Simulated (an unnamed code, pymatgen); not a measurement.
## What cell gives these lines?

A single-phase powder gives the lines below with Co Kα1 X-rays, λ = 1.78896 Å. Its formula is GeCBr.

Simulated with pymatgen: kinematic powder X-ray diffraction, neutral independent atoms without anomalous dispersion, Lorentz-polarisation factor of an unpolarised beam without monochromator; no thermal factor. Listed are lines of intensity 2 or more between 0° and 85°.

| 2θ (°) | d (Å) | I |
| --- | --- | --- |
| 11.403 | 9.0041 | 37.9 |
| 22.920 | 4.5020 | 2.8 |
| 29.184 | 3.5505 | 100.0 |
| 32.770 | 3.1709 | 3.0 |
| 34.678 | 3.0014 | 7.5 |
| 38.589 | 2.7071 | 71.9 |
| 42.807 | 2.4511 | 38.1 |
| 44.344 | 2.3702 | 5.5 |
| 46.827 | 2.2510 | 7.5 |
| 46.925 | 2.2466 | 15.1 |
| 47.589 | 2.2170 | 11.9 |
| 54.760 | 1.9450 | 13.4 |
| 54.848 | 1.9421 | 36.5 |
| 55.166 | 1.9318 | 17.1 |
| 59.565 | 1.8008 | 8.0 |
| 63.745 | 1.6940 | 11.0 |
| 64.050 | 1.6868 | 3.8 |
| 66.462 | 1.6322 | 4.8 |
| 66.824 | 1.6244 | 2.0 |
| 69.339 | 1.5725 | 25.7 |
| 71.614 | 1.5289 | 16.0 |
| 75.203 | 1.4660 | 3.9 |
| 75.277 | 1.4647 | 7.4 |
| 79.499 | 1.3989 | 3.7 |
| 80.937 | 1.3782 | 2.1 |
| 82.729 | 1.3535 | 3.1 |

**Task.** Index the lines, give the cell and say what the absences tell of the space group.

The lines index on orthorhombic axes, where 1/d² = h²/a² + k²/b² + l²/c². Least squares over the listed lines gives 1/a² = 0.087121, 1/b² = 0.066993 and 1/c² = 0.012334 Å⁻².

```
2θ (°)  1/d² obs  hkl  1/d² calc
11.403   0.01234  001    0.01233
22.920   0.04934  002    0.04934
29.184   0.07933  011    0.07933
32.770   0.09946  101    0.09946
34.678   0.11101  003    0.11101
38.589   0.13646  102    0.13646
42.807   0.16645  111    0.16645
44.344   0.17801  013    0.17800
46.827   0.19735  004    0.19735
46.925   0.19813  103    0.19813
47.589   0.20345  112    0.20345
54.760   0.26434  014    0.26434
54.848   0.26513  113    0.26512
55.166   0.26797  020    0.26797
```

(The table shows the first 14 lines; the rest index alike.) Cell: a = 3.3880 Å, b = 3.8635 Å, c = 9.0041 Å; volume 117.9 Å³. The axes may be named in another order, which changes the symbols below.

In the true structure no condition holds for general hkl: the lattice is primitive. Further conditions: hk0: h+k=2n (conditions on zones mark glide planes, those on rows screw axes). Absences alone leave P2_1mn, Pm2_1n and Pmmn; intensities must choose among them. The listed lines don't settle it: they also obey conditions that the true group lacks (for one, hk0: h=2n), since the lines that break them are weak, overlapped or out of range. Groups such as P2_1ma, Pm2a, Pmma, Pm2_1b, P2mb and Pmmb, each with conditions of its own, can't be excluded from this list.

In the model, 2 formula units of GeCBr fill the cell, 19.6 Å³ a site, density 4.64 g/cm³.

The pattern was computed from this structure, GeCBr, Pmmn (no. 59, origin choice 1):

| site | atom | x | y | z |
| --- | --- | --- | --- | --- |
| 2a | Br | 0 | 0 | 0.6752 |
| 2b | Ge | 1/2 | 0 | 0.8927 |
| 2a | C | 0 | 0 | 0.0353 |

A made-up structure: cell and coordinates come from a r2SCAN relaxation of a made-up starting structure.

Measured cost of the runs behind these results (GeCBr), all on 4 threads of Arm Neoverse V2, shared host:

| program | run | level | atoms | k-mesh | cutoff | wall time |
| --- | --- | --- | --- | --- | --- | --- |
| pymatgen | X-ray powder pattern | – | – | – | – | 1.2 s |
| unnamed code | cell relaxation | r2SCAN | 6 | 8×6×4 | 500 eV | 57 s |

[Logs are printed without paths, hosts, clocks, repeated set-up lines and the standing remarks that a program may print on its own settings, such as how far it seeks lower states.]

[A formula made up here can match a known compound.]
